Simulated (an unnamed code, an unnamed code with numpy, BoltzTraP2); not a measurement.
# What limits the mobility in Ba2TeSe (invented, CuAu-ordered zincblende type)

Estimate the carrier mobilities of Ba2TeSe (invented, CuAu-ordered zincblende type) from masses, dielectric constants, phonons and deformation potentials. The cell was relaxed beforehand at this level; its volume lies 9.7 % under that of the starting entry.

Method: DFT PBE, scalar-relativistic, plane waves, PAW, in the unnamed code.

Most raw output is cut from this account.

## Step 1: Starting point

It takes space group P-4m2 (No. 115, tetragonal). The conventional cell has a = 5.343 Å, b = 5.343 Å, c = 7.588 Å, α = 90.00°, β = 90.00°, γ = 90.00°. Se has 4 Ba at 3.19 Å nearest. Te has 4 Ba at 3.37 Å nearest. Ba has 2 Se at 3.19 Å and 2 Te at 3.37 Å nearest. Farther neighbours and most contacts between anions are not listed.

## Step 2: Tighter thresholds

The runs that follow take small differences, which need a base closer to rest than an ordinary relaxation gives.

input.yaml reads:

```yaml
crystal:
  lattice:
    - [5.3425293588, 0.0, 0.0]
    - [0.0, 5.3425293588, 0.0]
    - [0.0, 0.0, 7.5877227039]
  atoms:
    - { symbol: Se, position: [0.0, 0.0, 0.0] }
    - { symbol: Te, position: [0.5, 0.5, 0.5] }
    - { symbol: Ba, position: [0.0, 0.5, 0.2295779176] }
    - { symbol: Ba, position: [0.5, 0.0, 0.7704220824] }
kpoints:
  mp_grid: { grid: [6, 6, 4] }
hamiltonian:
  xc: pbe
scf:
  occupations: { method: fixed }
output:
  forces: true
  stress: true
  eigenvalues: true
  write_density: true
  write_potential: true
  elf: true
  volumetric_format: npy
relax:
  adjacent_minimum: "off"
  f_tol: 0.001
  max_steps: 60
  cell: { stress_tol: 0.01 }
```

The run is started by

```sh
> dft run input.yaml --threads 2 --pin off --max-ram 5120MiB --backend cpu --events-out ev --progress --plain --runs-dir out
```

It took 40 s on 2 threads of Intel Xeon Platinum 8488C (Sapphire Rapids), shared host; peak memory 0.61 GiB.

The steps of the relaxation:

```tsv
step	energy less that of the first step (eV)	largest force component (eV/Å)	pressure (GPa)	volume (Å³)
1	0.0000	0.0029	0.00	216.57
2	0.0000	0.0019	0.00	216.58
3	0.0000	0.0020	0.00	216.59
4	0.0000	0.0003	0.00	216.60
5*	0.0000	0.0003	0.00	216.60
```

Relaxation steps marked * repeat the geometry before them on a plane-wave basis chosen anew for their cell, so energy and pressure can jump there.

Forces are held to the 8 operations that the run works with; a distortion that breaks them can't arise in this run.

```tsv
conventional cell, symmetrised	before	after	change
a (Å)	5.343	5.352	+0.2 %
b (Å)	5.343	5.352	+0.2 %
c (Å)	7.588	7.561	-0.4 %
volume (Å³/atom)	54.14	54.15	+0.0 %
```

Final coordinates:

```xyz
4
Lattice="5.3523 0.0000 0.0000 0.0000 5.3523 0.0000 0.0000 0.0000 7.5609" Properties=species:S:1:pos:R:3 pbc="T T T"
Se    0.0000    0.0000    0.0000
Te    2.6761    2.6761    3.7804
Ba    0.0000    2.6761    1.7352
Ba    2.6761    0.0000    5.8257
```

Numbers from this step:

```
free energy                         : -24354.8590 eV
pressure                            : -0.001641 GPa
energy per atom                     : -6088.7148 eV
volume per atom                     : 54.15 Å³
VBM k                               : 0, 0, 0
CBM k                               : 0, 0, 0
gap on the ground-state mesh        : 2.369 eV
direct gap on the ground-state mesh : 2.369 eV
```

## Step 3: Effective masses

The curvature is taken from levels at small steps around each extremum, in 13 directions and at two step lengths.

input.yaml reads:

```yaml
crystal:
  lattice:
    - [5.3522940511, 0.0, 0.0]
    - [0.0, 5.3522940511, 0.0]
    - [0.0, 0.0, 7.5608990633]
  atoms:
    - { symbol: Se, position: [0.0, 0.0, 0.0] }
    - { symbol: Te, position: [0.5, 0.5, 0.5] }
    - { symbol: Ba, position: [0.0, 0.5, 0.2295027462] }
    - { symbol: Ba, position: [0.5, 0.0, 0.7704972538] }
kpoints:
  mp_grid: { grid: [6, 6, 4] }
hamiltonian:
  xc: pbe
scf:
  occupations: { method: gaussian, width: 0.01 }
  n_extra_bands: 10
output:
  eigenvalues: true
  eigenstates:
    kpoints:
      - [0.0, 0.0, 0.0]
      - [0.006814752, 0.0, 0.0]
      - [0.0, 0.006814752, 0.0]
      - [0.0, 0.0, 0.009626836]
      - [0.004818758, 0.004818758, 0.0]
      - [0.004818758, -0.004818758, 0.0]
      - [0.004818758, 0.0, 0.006807201]
      - [0.004818758, 0.0, -0.006807201]
      [... 204 more points cut here ...]
checkpoint:
  read: start.run
  write: ck
  compress: false
  write_wavefunctions: false
  write_every: 100000
```

Run time: 59 s. Hardware: 2 threads; peak memory 1.1 GiB.

This step gave:

```
free energy                     : -24354.8591 eV
gap                             : 2.369 eV
least direct gap at the extrema : 2.369 eV
```

Principal masses from central differences at 0.008 and 0.03 1/Å; none where several bands meet, where no mass tensor could be fitted or where the gap at the point is too small for a parabola. Band extrema:

```tsv
band	point	k1	k2	k3	valleys in the zone	degeneracy	E - E_VBM (eV)	direct gap there (eV)	m1 (m_e)	m2 (m_e)	m3 (m_e)	DOS mass of one valley (m_e)	conductivity mass (m_e)	non-parabolicity (1/eV)
conduction	Γ	0	0	0	1	1	2.369	2.369	0.354	0.411	0.411	0.391	0.39	-
conduction	A	-0.5	-0.5	-0.5	1	1	2.88	2.928	1.1	1.1	12.7	2.49	1.58	-
valence	Γ	0	0	0	1	2	0	2.369	-	-	-	-	-	-
valence	A	-0.5	-0.5	-0.5	1	1	-0.0481	2.928	1.48	1.48	18.3	3.43	2.14	-
```

The refined gap is 2.369 eV, within a few meV of the value on the ground-state mesh. Spin–orbit coupling is left out, and with these heavy atoms it can move the edges and change the masses.

## Step 4: Deformation potentials

Levels of different cells share no zero. Differences between bands need none; single edges are taken against the potential at the nuclei and a deep semicore band.

This step: DFT PBE, scalar-relativistic, plane waves, PAW (unnamed code with numpy post-processing).

Numbers from this step:

| Property | Result |
| --- | --- |
| modulus for uniform scaling (Voigt) | 20.9 GPa |
| conduction volume potential | -1.41 eV, from the deepest semicore band |
| valence volume potential | -0.323 eV, from the deepest semicore band |
| longitudinal constants | 26.4, 26.4, 22 GPa, along x, y and z of the run's Cartesian frame, ions relaxed |
| effective acoustic potentials | 1.39, 1.19 eV, electrons and holes, as the scattering model takes them: the volume part, with a shear part where a uniaxial potential or b and d were obtained; below cubic symmetry the r.m.s. over the strain directions that were run, each counted once |
| bulk modulus | 20.9 GPa |
| volume deformation potential of the gap | -1.087 eV, dE_gap/dlnV |
| pressure coefficient of the gap | 58.1 meV/GPa |

Central differences at +-0.005; hydro per unit volume strain; mean over a degenerate set; potential at the nuclei: smooth potential under a Gaussian of 0.2 Å, mean over atoms; neither reference gives absolute potentials. Deformation, by row:

```tsv
strain	band	point	kx (Å⁻¹)	ky (Å⁻¹)	kz (Å⁻¹)	dE/d(strain), from the electrostatic potential at the nuclei (eV)	the same from the deepest semicore band (eV)	lowest branch less the mean (eV)	highest branch less the mean (eV)
hydro	conduction	Γ	0	0	0	0.44	-1.41	-	-
hydro	conduction	A	-0.587	-0.587	-0.416	1.573	-0.276	-	-
hydro	valence	Γ	0	0	0	1.527	-0.323	0	0
xx	conduction	Γ	0	0	0	0.623	-1.39	-	-
xx	conduction	A	-0.587	-0.587	-0.416	1.382	-0.631	-	-
xx	valence	Γ	0	0	0	1.029	-0.984	-1.032	1.032
zz	conduction	Γ	0	0	0	0.158	-1.392	-	-
zz	conduction	A	-0.587	-0.587	-0.416	2.027	0.476	-	-
zz	valence	Γ	0	0	0	2.456	0.906	0	0
```

One per cent more volume, by uniform scaling, moves the gap of 2.37 eV by -11 meV.

## Step 5: Zone-centre phonons and dielectric response

The response to fields and displacements at Γ gives ε∞, the Born charges and the optical modes.

This step: DFT PBE, scalar-relativistic, plane waves, PAW (unnamed code).

input.yaml, the sections that differ from step 3:

```yaml
scf:
  occupations: { method: fixed }
output:
  eigenvalues: true
phonons:
  method: dfpt
  dielectric: true
  rigid_motions: translations
# crystal, kpoints, hamiltonian: as in step 3
# checkpoint: removed
```

Wall time 4.2 min (2 threads); peak memory 2.6 GiB.

This step gave:

| Item | Value |
| --- | --- |
| free energy | -24354.8590 eV |
| point group | -42m |

ε∞:

```
3.91 0.00 0.00
0.00 3.91 0.00
0.00 0.00 3.94
```

ε₀ (ions relaxed, fixed cell):

```
6.58 0.00 0.00
0.00 6.58 0.00
0.00 0.00 6.60
```

Born charge (rows field, columns displacement) (e), principal values of the symmetric part by kind of site:

```tsv
atom	atoms with these values	low	middle	high	mean
Se1	1	-2.20	-2.20	-2.08	-2.16
Te2	1	-2.13	-1.98	-1.98	-2.03
Ba3	2	2.00	2.11	2.18	2.10
```

In full for Se1:

```
-2.20  0.00  0.00
 0.00 -2.20  0.00
 0.00  0.00 -2.08
```

No LO-TO term; unit eigenvectors of the mass-weighted matrix. The modes at Γ (shares of kinetic energy by element, %):

```tsv
mode	frequency (cm⁻¹)	symmetry	Se %	Te %	Ba %
1	0.0	-	16	27	57
2	0.0	-	16	27	57
3	0.0	-	16	27	57
4	37.2	E	20	27	53
5	37.2	E	20	27	53
6	100.6	A1	0	0	100
7	104.0	-	9	73	17
8	104.7	-	2	45	54
9	104.7	-	2	45	54
10	119.5	-	74	0	25
11	119.7	-	62	2	36
12	119.7	-	62	2	36
```

Displacements in mode 4 (37.2 cm⁻¹), the largest set to 1:
```
Se1  0.99  0.00  0.00
Te2 -0.91  0.00  0.00
Ba3 -0.73  0.00  0.00
Ba4  1.00  0.00  0.00
```

Displacements in mode 9 (104.7 cm⁻¹), the largest set to 1:
```
Se1  0.23  0.00  0.00
Te2 -0.97 -0.01  0.00
Ba3  1.00  0.00  0.00
Ba4 -0.23  0.01  0.00
```

The ions raise the dielectric constant from 3.92 to 6.58, as means over the axes. At Γ itself the modes leave out the LO-TO term; with it the longitudinal polar modes lie above their transverse partners.

## Step 6: Models fed with these numbers

The masses and dielectric data now enter closed formulas: Feynman's polaron for polar coupling, and, with the potentials and the stiffness, relaxation times for acoustic, polar and impurity scattering.

This step: DFT PBE, scalar-relativistic, plane waves, PAW (unnamed code with numpy post-processing).

Parabolic valleys; elastic rates added, polar scattering with in-scattering (Rode's ladder). Electrons at 300 K, model:

```tsv
n = N_ionised (cm^-3)	mobility (cm²/Vs)	|S| (uV/K)	conductivity (S/cm)	power factor (uW/cm K²)
1.00e15	61.6	978	0.00987	0.00945
1.00e16	61	781	0.0977	0.0597
1.00e17	58.2	588	0.933	0.323
1.00e18	51.6	400	8.27	1.33
1.00e19	46.7	212	74.9	3.38
1.00e20	43.9	70	704	3.46
```

Isotropic Froehlich model, one effective LO mode; binding, v, w, mass and radius near 0 K, while the mobility takes v and w at 300 K. Polarons, by row:

```tsv
carrier	Froehlich alpha	alpha hw (meV)	Feynman binding energy (meV)	v	w	model mass v²/w² (band masses)	radius (Å)	Hellwarth mobility at 300 K (cm²/Vs)
electron	1.75	32.5	33.4	3.16	2.71	1.36	43.3	44.7
hole	5.64	104	116	4.41	1.91	5.32	6.53	0.619
```

300 K, model. Mobility, electron, mobility against carriers:

```tsv
carriers (cm^-3)	mobility, electron, mobility (cm²/Vs)
1.0e15	61.6
1.0e16	61
1.0e17	58.2
1.0e18	51.6
1.0e19	46.7
1.0e20	43.9
```

Models at n = N_ionised = 1e16 cm^-3; no intervalley or optical deformation scattering. Electron mobility against temperature; values in cm²/Vs:

```tsv
temperature (K)	Hellwarth polaron	acoustic	polar optical	impurity	total
100	129	42900	331	4660	265
150	76.5	23300	139	7340	128
200	59	15200	91.7	10300	87.9
300	44.7	8260	62.3	16700	61
400	38	5360	51.3	23700	50.4
500	34	3840	45.1	31400	44.3
700	28.9	2320	37.8	48000	36.9
```

Models at n = N_ionised = 1e16 cm^-3; no intervalley or optical deformation scattering. Table of hole mobility, Hellwarth polaron by temperature:

```tsv
temperature (K)	hole mobility, Hellwarth polaron (cm²/Vs)
100	1.3
150	0.812
200	0.69
300	0.619
400	0.592
500	0.574
700	0.544
```

Formulas: α = (e²/4πε₀ħ)(1/ε∞ − 1/ε₀)√(m/2ħω) with the density-of-states mass of one valley; Feynman's variational v and w at temperature (Ōsaka), with Hellwarth's mobility on the conductivity mass; acoustic rate ∝ D² kT g(E)/C; Brooks–Herring impurities; elastic rates added at each energy, and the polar term solved with its in-scattering on Rode's ladder of energies E ± ħω; hydrogenic level 13.6 eV · m/ε₀² on the conductivity mass. The relaxation-time rows were computed again from the same inputs, since a first pass had left out the in-scattering and read low.

The models took:

| Item | Value |
| --- | --- |
| masses from | DFT PBE, scalar-relativistic, plane waves, PAW  |
| coupling from | DFT PBE, scalar-relativistic, plane waves, PAW  |
| ε∞ | 3.917  |
| ε static | 6.584  |
| LO energy | 18.51 meV, effective (Hellwarth-Biaggio B) |
| longitudinal modulus | 24.9 GPa |
| potential reference | deepest semicore band  |
| electron DOS mass | 0.391 m_e, one valley and band |
| electron conductivity mass | 0.39 m_e |
| electron valleys or bands | 1  |
| electron deformation potential | 1.39 eV (0.5 at least) |
| hole DOS mass | 4.04 m_e, one valley and band |
| hole conductivity mass | 3.94 m_e |
| hole valleys or bands | 2  |

## Step 7: Results

```yaml
electron_polaron: α = 1.75, binding 33.4 meV, Hellwarth mobility (polar modes) 44.7 cm²/Vs at 300 K
hole_polaron: α = 5.64, binding 116 meV, Hellwarth mobility (polar modes) 0.619 cm²/Vs at 300 K
electron_mobility_model_300_k_1e17_cm_minus3: 58.2 cm²/Vs
```

**Reading.** The relaxation-time mobilities include in-scattering, computed again from the inputs after a first pass without it. Both carriers couple with intermediate strength, and form large polarons of raised mass. No relaxation-time mobility is given for the hole: its polar coupling is too strong for a scattering picture. The continuum model cannot tell whether a carrier traps itself on a few atoms, as holes do in many halides and oxides. Two models stand side by side: the polaron model dresses the carrier and counts polar modes alone, while the relaxation-time model keeps the bare mass and adds acoustic and impurity scattering, so their mobilities need not agree. Hellwarth's formula also reads low where kT is well under the phonon energy, by about 3kT/2ħω. For electrons at 300 K and 1e16 cm⁻³ the polar optical scattering limits the model's mobility. The pressure coefficient in the table follows from the strain along each axis, since pressure strains this cell unevenly. These are closed-form models on parabolic, isotropic bands, good for trends. They leave out intervalley, optical deformation and piezoelectric scattering, so where polar coupling is weak the mobilities can be several times too high, for holes up to ten times. Semilocal functionals usually give gaps that are too small, and light masses that are too light along with them. Spin–orbit coupling is left out, which can shift and split bands of the heavier elements. The structure was built on a prototype and is not known to exist; its stability against other structures was not tested. Below cubic symmetry pressure strains the axes unequally, so the pressure coefficient is built from the potentials along the axes and differs from −a/B.

[Launcher and loader lines and one remark on files are left out of these logs.]

[Logs are printed without paths, hosts, clocks, repeated set-up lines and the standing remarks that a program may print on its own settings, such as how far it seeks lower states.]

[Hosts, paths, dates, database ids (printed as entryN), source tags and the programs' standing remarks are cut or masked in the printed files.]
